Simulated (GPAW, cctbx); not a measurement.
## BeTe under hydrostatic strain (PBE): the 111 structure factor

Question: how do the X-ray and electron structure factors of 111 follow the lattice constant, and does the bonding part keep its size?

BeTe (F-43m, 8 atoms in the cube) is run at 7 fixed lattice constants; settings at the smallest: PBE, 600 eV, 7×7×7 k-points, Fermi–Dirac width 0.02 eV. All densities: GPAW, PBE, all-electron density rebuilt from PAW, static atoms, no spin–orbit coupling; “free” means superposed spherical PBE atoms. F and V are absolute values.

```
 a (Å)   d (Å)  F free (e)  F crystal (e)  ΔF (e)  V free (V)  V crystal (V)  Δρ at the bond midpoint (e/Å³)
5.4336  3.1371      177.28         177.74   +0.46       8.897          8.739                           +0.12
5.5185  3.1861      177.93         178.38   +0.45       8.579          8.427                           +0.12
5.5921  3.2286      178.49         178.93   +0.45       8.315          8.169                           +0.12
5.6600  3.2678      178.98         179.42   +0.44       8.080          7.940                           +0.11
5.8072  3.3528      180.02         180.45   +0.42       7.600          7.472                           +0.10
5.8864  3.3985      180.56         180.98   +0.42       7.357          7.234                           +0.10
```

**Problem.** Fit |V(111)| of the crystal against a and predict it at a = 5.7336 Å.

Take x = a − 5.7. Least squares by hand for |V| = A + B·x, n = 6: Σx = -0.30220, Σy = 47.9810, Σx² = 0.163390, Σxy = -2.9072. B = (nΣxy − ΣxΣy)/(nΣx² − (Σx)²) = -3.3107, A = (Σy − BΣx)/n = 7.8301. Residuals: +0.027, -0.004, -0.018, -0.023, -0.003, +0.021 V.

At x = 0.0336 the line gives 7.719 V.

A parabola through the same points has an x² coefficient of +0.9130 (r.m.s. residual 0.001, against 0.018 for the line) and gives 7.700 V.

The withheld run gives 7.701 V: the line misses by +0.018 and the parabola by -0.001 V, on a range of 1.505 V across the series. Its full row: a (Å) 5.7336, d (Å) 3.3103, F free (e) 179.51, F crystal (e) 179.94, ΔF (e) +0.43, V free (V) 7.836, V crystal (V) 7.701, Δρ at the bond midpoint (e/Å³) +0.11.

|V| falls by 0.187 V, or 2.4 %, for each per cent of expansion. The bonding part ΔF goes from +0.46 e at the smallest cell to +0.42 e at the largest, so it shrinks as the cell expands. In V it is worth -1.8 to -1.7 %.

Wall times in the study that this comes from, which may hold more runs than are used here (BeTe), on shared hosts:

| program | run | level | atoms | k-mesh | cutoff | hardware | runs | wall time |
| --- | --- | --- | --- | --- | --- | --- | --- | --- |
| GPAW | SCF and density | PBE | 2 | 7×7×7 | 600 eV | 4 MPI ranks of Arm Neoverse N1 | 7 | 7.3 to 11 s each |
| cctbx | structure factors | – | – | – | – | 1 thread of Arm Neoverse N1 | 7 | 0.44 to 0.65 s each |

Each time is that of one step. Some steps read the files of earlier runs, which need not all be listed here.

[Logs are printed without paths, hosts, clocks, repeated set-up lines and the standing remarks that a program may print on its own settings, such as how far it seeks lower states.]
